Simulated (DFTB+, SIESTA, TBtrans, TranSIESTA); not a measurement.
# Transport through phenylene between two Li chains (relaxed at zero bias, lead layers held)

Which level of theory is enough for the transmission of phenylene between two Li chains (relaxed at zero bias, lead layers held)? The current runs along the third cell vector; the first and last atoms are layers of the leads.

Calculated with SIESTA 5.4.2, TranSIESTA 5.4.2, TBtrans 5.4.2, DFTB+ 25.1 and DFTB+ 25.1, with a numpy script; PBE, numerical atomic orbitals (DZP), PseudoDojo norm-conserving files converted to PSML; other levels are named step by step, in the first sound run; inputs show where later runs differ.

## Step 1: Set-up

The cell holds 20 atoms: 10 Li, 6 C and 4 H. Its edges and angles: a = 10.798 Å, b = 9.000 Å, c = 33.300 Å, α = 90.0°, β = 90.0°, γ = 90.0°. Regions: left electrode layer, 3 atoms (3 Li); scattering region, 14 atoms (4 Li, 6 C and 4 H); right electrode layer, 3 atoms (3 Li). Vacuum lies along a and b. The structure's axis is c.

## Step 2: Relaxing the channel

Contact distances set the coupling to the leads, so they are relaxed before any transport step; the lead layers are held so that they stay copies of the electrode cell.

Input file RELAX.fdf:

```
SystemLabel RELAX
NumberOfAtoms 20
NumberOfSpecies 3
%block ChemicalSpeciesLabel
  1 3 Li
  2 6 C
  3 1 H
%endblock ChemicalSpeciesLabel
LatticeConstant 1.0 Ang
%block LatticeVectors
  10.798181 0.000000 0.000000
  0.000000 9.000000 0.000000
  0.000000 0.000000 33.299652
%endblock LatticeVectors
AtomicCoordinatesFormat Ang
%block AtomicCoordinatesAndAtomicSpecies
  5.399091 4.500000 1.475000 1
  5.399091 4.500000 4.425000 1
  5.399091 4.500000 7.375000 1
  5.399091 4.500000 10.325000 1
  5.399091 4.500000 13.275000 1
  5.399091 4.500000 15.255000 2
  7.548181 4.500000 15.409048 3
  3.250000 4.500000 15.409048 3
  6.607045 4.500000 15.952413 2
  4.191136 4.500000 15.952413 2
  6.607045 4.500000 17.347239 2
  4.191136 4.500000 17.347239 2
  7.548181 4.500000 17.890604 3
  3.250000 4.500000 17.890604 3
  5.399091 4.500000 18.044652 2
  5.399091 4.500000 20.024652 1
  5.399091 4.500000 22.974652 1
  5.399091 4.500000 25.924652 1
  5.399091 4.500000 28.874652 1
  5.399091 4.500000 31.824652 1
%endblock AtomicCoordinatesAndAtomicSpecies
XC.Functional GGA
XC.Authors PBE
PAO.BasisSize DZP
PAO.EnergyShift 0.01 Ry
PAO.SplitNorm 0.15
Mesh.Cutoff 300 Ry
ElectronicTemperature 800 K
Spin non-polarized
MaxSCFIterations 100
SCF.MustConverge false
SCF.DM.Tolerance 0.0002
SCF.H.Tolerance 0.002 eV
SCF.Mixer.Method Pulay
SCF.Mixer.Weight 0.1
SCF.Mixer.History 10
WriteMullikenPop 1
PAO.Polarization.NonPerturbative true
%block kgrid.MonkhorstPack
  1 0 0 0.0
  0 1 0 0.0
  0 0 3 0.0
%endblock kgrid.MonkhorstPack
MD.TypeOfRun Broyden
MD.Steps 40
MD.MaxForceTol 0.05 eV/Ang
MD.MaxDispl 0.15 Ang
Geometry.Must.Converge false
WriteForces true
WriteMDXmol true
%block Geometry.Constraints
  atom [1 -- 3]
  atom [18 -- 20]
%endblock Geometry.Constraints
```

The run is started by

```sh
> OMP_NUM_THREADS=1 mpirun -n 2 siesta RELAX.fdf > relax.out
```

The program printed:

```text
[set-up: chosen lines alone; mixer, timer, moment and ruler lines and repeats of a warning are left out throughout]
                           *  WELCOME TO SIESTA  *
reinit: Reading from file RELAX.fdf
reinit: System Label: RELAX
Semicore shell(s) with  2 electrons included in the valence for Li
%block PAO.Basis                 # Define Basis set
# WARNING: This information might be incomplete!
Li                    3                    # Species label, number of l-shells
 n=1   0   1                         # n, l, Nzeta
   2.447
   1.000
 n=2   0   2                         # n, l, Nzeta
   8.986      6.783
   1.000      1.000
 n=2   1   1                         # n, l, Nzeta
   8.986
   1.000
C                     3                    # Species label, number of l-shells
 n=2   0   2                         # n, l, Nzeta
   4.484      3.048
   1.000      1.000
 n=2   1   2                         # n, l, Nzeta
   5.436      3.692
   1.000      1.000
 n=3   2   1                         # n, l, Nzeta
   5.436
   1.000
H                     2                    # Species label, number of l-shells
 n=1   0   2                         # n, l, Nzeta
   5.233      3.529
   1.000      1.000
 n=2   1   1                         # n, l, Nzeta
   5.233
   1.000
%endblock PAO.Basis
siesta: System type = slab
initatomlists: Number of atoms, orbitals, and projectors:     20   158   148
redata: Spin configuration                          = none
redata: Mesh Cutoff                                 =   300.0000 Ry
redata: Max. number of SCF Iter                     =      100
Total number of electrons:    58.000000
siesta: k-grid: Number of k-points = 2
  [ 1 -- 3 ]
  [ 18 -- 20 ]
                        Begin Broyden opt. move =      0
Attempting to read DM from file... Failed...
InitMesh: MESH = 120 x 96 x 360 = 4147200
InitMesh: Mesh cutoff (required, used) =   300.000   314.456 Ry
[...]
iscf     Eharris(eV)        E_KS(eV)     FreeEng(eV)     dDmax    Ef(eV) dHmax(eV)
   scf:    1    -2968.658745    -2980.484220    -2980.605176  1.937831 -3.771507 16.616187
   scf:    2    -2985.334356    -2984.199794    -2984.306444  0.081751 -3.819358 10.190541
   scf:    3    -2986.514492    -2986.546868    -2986.649558  0.063902 -3.857605  7.308820
   scf:    4    -2917.379754    -2968.757440    -2968.880234  0.234895 -3.537572 20.782608
   scf:    5    -2968.222996    -2986.225566    -2986.331452  0.241653 -3.807539  8.301120
   scf:    6    -2987.283117    -2986.798371    -2986.907868  0.028598 -3.739715  7.053096
   scf:    7    -2988.771763    -2987.926385    -2988.047127  0.027416 -3.675314  4.943348
   scf:    8    -2977.637911    -2986.268554    -2986.434408  0.136905 -3.519579  7.301156
   scf:    9    -2984.627258    -2985.473609    -2985.630189  0.011795 -3.506881  8.338162
   scf:   10    -2981.724700    -2987.836589    -2987.951132  0.145346 -3.608424  4.886407
   scf:   11    -2988.285273    -2988.067329    -2988.190297  0.006068 -3.617014  4.397358
   scf:   12    -2988.363933    -2988.931063    -2989.109172  0.056309 -3.582650  1.011383
[... 144 or more further cycles, with the geometry moves between them ...]
   scf:    3    -2991.171969    -2989.117967    -2989.266821  0.124356 -3.630517  1.499014
   scf:    4    -2989.251278    -2989.211768    -2989.371331  0.010890 -3.621165  0.451901
   scf:    5    -2989.040391    -2989.170221    -2989.340931  0.014922 -3.607815  0.888142
   scf:    6    -2989.184909    -2989.215106    -2989.376063  0.013130 -3.618820  0.329866
   scf:    7    -2989.218743    -2989.217181    -2989.379013  0.001076 -3.618010  0.238910
   scf:    8    -2989.218736    -2989.218222    -2989.381028  0.001228 -3.616959  0.136593
   scf:    9    -2989.217996    -2989.218299    -2989.381881  0.001002 -3.616107  0.049888
   scf:   10    -2989.216136    -2989.217466    -2989.381889  0.001113 -3.615167  0.048442
   scf:   11    -2989.218620    -2989.218144    -2989.382004  0.000716 -3.615707  0.013988
   scf:   12    -2989.218154    -2989.218149    -2989.382004  0.000014 -3.615719  0.014105
   scf:   13    -2989.217983    -2989.218068    -2989.382014  0.000108 -3.615660  0.004657
   scf:   14    -2989.218020    -2989.218044    -2989.382015  0.000032 -3.615643  0.001846
SCF Convergence by DM+H criterion
max |DM_out - DM_in|         :     0.0000318014
max |H_out - H_in|      (eV) :     0.0018459331
SCF cycle converged after 14 iterations
[...]
siesta: E_KS(eV) =            -2989.2180
[...]
Max    0.032395    constrained
[...]
outcoor: Relaxed atomic coordinates (Ang):
[...]
siesta: Final energy (eV):
siesta:  Band Struct. =   -1361.379328
siesta:       Kinetic =    2128.086130
siesta:       Hartree =    3693.532263
siesta:         Edftu =       0.000000
siesta:       Eso     =       0.000000
siesta:    Ext. field =       0.000000
siesta:         Exch. =    -772.296454
siesta:         Corr. =     -53.077326
siesta:     Bulk bias =       0.000000
siesta:   Exch.-corr. =    -825.373779
siesta:  Ion-electron =   -9882.934957
siesta:       Ion-ion =    1897.472299
siesta:       Ekinion =       0.000000
siesta: D3 dispersion =       0.000000
siesta:         Total =   -2989.218044
siesta:         Fermi =      -3.615643
siesta: Atomic forces (eV/Ang):
siesta:      1    0.000000    0.000000    0.033201
siesta:      2   -0.000000   -0.000000   -0.050393
siesta:      3   -0.000000    0.000000   -0.045581
siesta:      4   -0.000001   -0.000000   -0.018221
siesta:      5    0.000001   -0.000000    0.010775
siesta:      6    0.000801    0.000000   -0.032204
siesta:      7   -0.001016   -0.000000   -0.016553
siesta:      8    0.001760    0.000000   -0.016101
siesta:      9   -0.007347    0.000000    0.015816
siesta:     10    0.005727   -0.000000    0.014877
siesta:     11   -0.006577    0.000000   -0.015896
siesta:     12    0.005520    0.000000   -0.014832
siesta:     13   -0.001251    0.000000    0.016458
siesta:     14    0.001878   -0.000000    0.016061
siesta:     15    0.000464   -0.000000    0.032395
siesta:     16   -0.000000    0.000000   -0.010790
siesta:     17   -0.000000    0.000000    0.018221
siesta:     18   -0.000000    0.000000    0.045579
siesta:     19   -0.000000   -0.000000    0.050392
siesta:     20    0.000000    0.000000   -0.033202
siesta: ----------------------------------------
siesta:    Tot   -0.000041   -0.000000    0.000005
[...]
WARNING: BASIS_ENTHALPY and BASIS_HARRIS_ENTHALPY files are deprecated. They will be removed in future releases.
[...]
Mulliken Atomic Populations:
Atom #   charge [q] valence [e]  Species
     1    -0.000752    3.000752  Li
     2     0.004419    2.995581  Li
     3    -0.008525    3.008525  Li
     4     0.077918    2.922082  Li
     5     0.161649    2.838351  Li
     6    -0.242035    4.242035  C
     7    -0.264269    1.264269  H
     8    -0.264258    1.264258  H
     9     0.267934    3.732066  C
    10     0.267916    3.732084  C
    11     0.267931    3.732069  C
    12     0.267920    3.732080  C
    13    -0.264265    1.264265  H
    14    -0.264257    1.264257  H
    15    -0.242037    4.242037  C
    16     0.161651    2.838349  Li
    17     0.077919    2.922081  Li
    18    -0.008525    3.008525  Li
    19     0.004419    2.995581  Li
    20    -0.000753    3.000753  Li
--------------------
 Total     0.000000
[...]
Job completed
Job completed
```

Elapsed: 6 min, on 2 MPI ranks of AMD EPYC 9R45, shared host; peak memory 1.1 GiB.

Step by step:

```csv
step,energy less that of the first step (eV)
1,0.0000
2,-0.1194
3,-0.1509
4,-0.1626
5,-0.1745
6,-0.1883
7,-0.1702
8,-0.2127
9,-0.2086
10,-0.2186
```

The atoms that moved most (Å):

```csv
atom,dx,dy,dz,length
Li17,0.000,0.000,0.153,0.153
Li4,0.000,0.000,-0.153,0.153
Li16,0.000,0.000,0.070,0.070
Li5,0.000,0.000,-0.070,0.070
C6,0.000,0.000,-0.059,0.059
C15,0.000,0.000,0.059,0.059
H14,-0.051,0.000,-0.020,0.055
H8,-0.051,0.000,0.020,0.055
```

The relaxed structure:

```xyz
20
Lattice="10.7982 0.0000 0.0000 0.0000 9.0000 0.0000 0.0000 0.0000 33.2997" Properties=species:S:1:pos:R:3
Li    5.3991    4.5000    1.4750
Li    5.3991    4.5000    4.4250
Li    5.3991    4.5000    7.3750
Li    5.3991    4.5000   10.1723
Li    5.3991    4.5000   13.2047
C     5.3991    4.5000   15.1961
H     7.5992    4.5000   15.4292
H     3.1989    4.5000   15.4292
C     6.6090    4.5000   15.9358
C     4.1892    4.5000   15.9359
C     6.6090    4.5000   17.3638
C     4.1892    4.5000   17.3638
H     7.5992    4.5000   17.8705
H     3.1989    4.5000   17.8705
C     5.3991    4.5000   18.1036
Li    5.3991    4.5000   20.0950
Li    5.3991    4.5000   23.1273
Li    5.3991    4.5000   25.9247
Li    5.3991    4.5000   28.8747
Li    5.3991    4.5000   31.8247
```

This step gave:

```yaml
free_energy: -2989.3820 eV
fermi_energy: -3.616 eV
orbitals: 158
largest_force_component_on_a_free_atom: 0.03240 eV/Å
geometry_steps: 11
```

The path lists 10 of the run's 11 geometries; the energy of the last one is missing from the table. From the first geometry to the last the energy changes by -0.224 eV.

## Step 3: Bulk run of the lead

This step: PBE, numerical atomic orbitals (DZP), PseudoDojo norm-conserving files converted to PSML; periodic bulk run (SIESTA 5.4.2).

System of this step: principal layer of the lead. The cell holds 3 atoms: 3 Li. Cell: a = 10.798 Å, b = 9.000 Å, c = 8.850 Å, α = 90.0°, β = 90.0°, γ = 90.0°. Vacuum lies along a and b. The structure's axis is c.

The half-infinite leads enter through self-energies, which come from the Hamiltonian of one bulk principal layer. This run also gives the lead's Fermi level, to which the junction is matched.

Input file ELEC.fdf:

```
SystemLabel ELEC
NumberOfAtoms 3
NumberOfSpecies 3
%block ChemicalSpeciesLabel
  1 3 Li
  2 6 C
  3 1 H
%endblock ChemicalSpeciesLabel
LatticeConstant 1.0 Ang
%block LatticeVectors
  10.798181 0.000000 0.000000
  0.000000 9.000000 0.000000
  0.000000 0.000000 8.850000
%endblock LatticeVectors
AtomicCoordinatesFormat Ang
%block AtomicCoordinatesAndAtomicSpecies
  5.399091 4.500000 1.475000 1
  5.399091 4.500000 4.425000 1
  5.399091 4.500000 7.375000 1
%endblock AtomicCoordinatesAndAtomicSpecies
XC.Functional GGA
XC.Authors PBE
PAO.BasisSize DZP
PAO.EnergyShift 0.01 Ry
PAO.SplitNorm 0.15
Mesh.Cutoff 300 Ry
ElectronicTemperature 300 K
Spin non-polarized
MaxSCFIterations 200
SCF.MustConverge true
SCF.DM.Tolerance 0.0001
SCF.H.Tolerance 0.001 eV
SCF.Mixer.Method Pulay
SCF.Mixer.Weight 0.1
SCF.Mixer.History 10
WriteMullikenPop 1
PAO.Polarization.NonPerturbative true
%block kgrid.MonkhorstPack
  1 0 0 0.0
  0 1 0 0.0
  0 0 34 0.0
%endblock kgrid.MonkhorstPack
Diag.ParallelOverK true
TS.HS.Save true
TS.DE.Save true
```

The run is started by

```sh
> OMP_NUM_THREADS=1 mpirun -n 2 siesta ELEC.fdf > dzp.lead.out
```

The program printed:

```text
[set-up: chosen lines alone; mixer, timer, moment and ruler lines and repeats of a warning are left out throughout]
                           *  WELCOME TO SIESTA  *
reinit: Reading from file ELEC.fdf
reinit: System Label: ELEC
Semicore shell(s) with  2 electrons included in the valence for Li
%block PAO.Basis                 # Define Basis set
# WARNING: This information might be incomplete!
Li                    3                    # Species label, number of l-shells
 n=1   0   1                         # n, l, Nzeta
   2.447
   1.000
 n=2   0   2                         # n, l, Nzeta
   8.986      6.783
   1.000      1.000
 n=2   1   1                         # n, l, Nzeta
   8.986
   1.000
C                     3                    # Species label, number of l-shells
 n=2   0   2                         # n, l, Nzeta
   4.484      3.048
   1.000      1.000
 n=2   1   2                         # n, l, Nzeta
   5.436      3.692
   1.000      1.000
 n=3   2   1                         # n, l, Nzeta
   5.436
   1.000
H                     2                    # Species label, number of l-shells
 n=1   0   2                         # n, l, Nzeta
   5.233      3.529
   1.000      1.000
 n=2   1   1                         # n, l, Nzeta
   5.233
   1.000
%endblock PAO.Basis
siesta: System type = slab
initatomlists: Number of atoms, orbitals, and projectors:      3    18    24
redata: Spin configuration                          = none
redata: Mesh Cutoff                                 =   300.0000 Ry
redata: Max. number of SCF Iter                     =      200
Total number of electrons:     9.000000
siesta: k-grid: Number of k-points = 18
Attempting to read DM from file... Failed...
InitMesh: MESH = 120 x 96 x 96 = 1105920
InitMesh: Mesh cutoff (required, used) =   300.000   314.456 Ry
[...]
iscf     Eharris(eV)        E_KS(eV)     FreeEng(eV)     dDmax    Ef(eV) dHmax(eV)
   scf:    1     -584.829688     -584.168875     -584.173272  0.687346 -3.631006  0.339010
   scf:    2     -584.168979     -584.168927     -584.173324  0.000982 -3.604034  0.302984
   scf:    3     -584.169357     -584.169146     -584.173538  0.008579 -3.372209  0.006201
   scf:    4     -584.169143     -584.169144     -584.173538  0.000113 -3.372403  0.001226
   scf:    5     -584.169145     -584.169144     -584.173538  0.000023 -3.371721  0.000308
SCF Convergence by DM+H criterion
max |DM_out - DM_in|         :     0.0000233871
max |H_out - H_in|      (eV) :     0.0003076247
SCF cycle converged after 5 iterations
[...]
siesta: E_KS(eV) =             -584.1691
[...]
Max    0.000002    constrained
[...]
siesta: Final energy (eV):
siesta:  Band Struct. =    -320.038456
siesta:       Kinetic =     422.621369
siesta:       Hartree =     278.743639
siesta:         Edftu =       0.000000
siesta:       Eso     =       0.000000
siesta:    Ext. field =       0.000000
siesta:         Exch. =    -125.862104
siesta:         Corr. =      -6.284079
siesta:     Bulk bias =       0.000000
siesta:   Exch.-corr. =    -132.146183
siesta:  Ion-electron =   -1130.357310
siesta:       Ion-ion =     -23.030659
siesta:       Ekinion =       0.000000
siesta: D3 dispersion =       0.000000
siesta:         Total =    -584.169144
siesta:         Fermi =      -3.371721
[...]
WARNING: BASIS_ENTHALPY and BASIS_HARRIS_ENTHALPY files are deprecated. They will be removed in future releases.
[...]
Mulliken Atomic Populations:
Atom #   charge [q] valence [e]  Species
     1    -0.000000    3.000000  Li
     2     0.000000    3.000000  Li
     3     0.000000    3.000000  Li
--------------------
 Total     0.000000
[...]
Job completed
Job completed
```

It took 4.9 s on 2 MPI ranks; peak memory 0.51 GiB.

This step gave:

| Item | Value |
| --- | --- |
| free energy | -584.1735 eV |
| Fermi energy | -3.372 eV |
| orbitals | 18 |
| largest coupling past the next principal layer | 0 eV |

SIESTA lists orbital radii in bohr. The longest on the lead's atoms, 8.99 bohr, is 4.76 Å, so two such orbitals overlap up to 9.51 Å; the nearest atoms of layers two apart are 11.80 Å apart. The projectors of the pseudopotentials let the Hamiltonian reach a little farther than the overlap.

A principal layer may touch only the next one. The stored Hamiltonian has no element past the next layer.

(Part 1 of 4 ends here.)

[Logs are printed without paths, hosts, clocks, repeated set-up lines and the standing remarks that a program may print on its own settings, such as how far it seeks lower states.]

[Hosts, paths, dates, database ids (printed as entryN), source tags and the programs' standing remarks are cut or masked in the printed files.]

[The hand estimate by Mott's formula is printed only where it lies within 25 % of the full integral.]
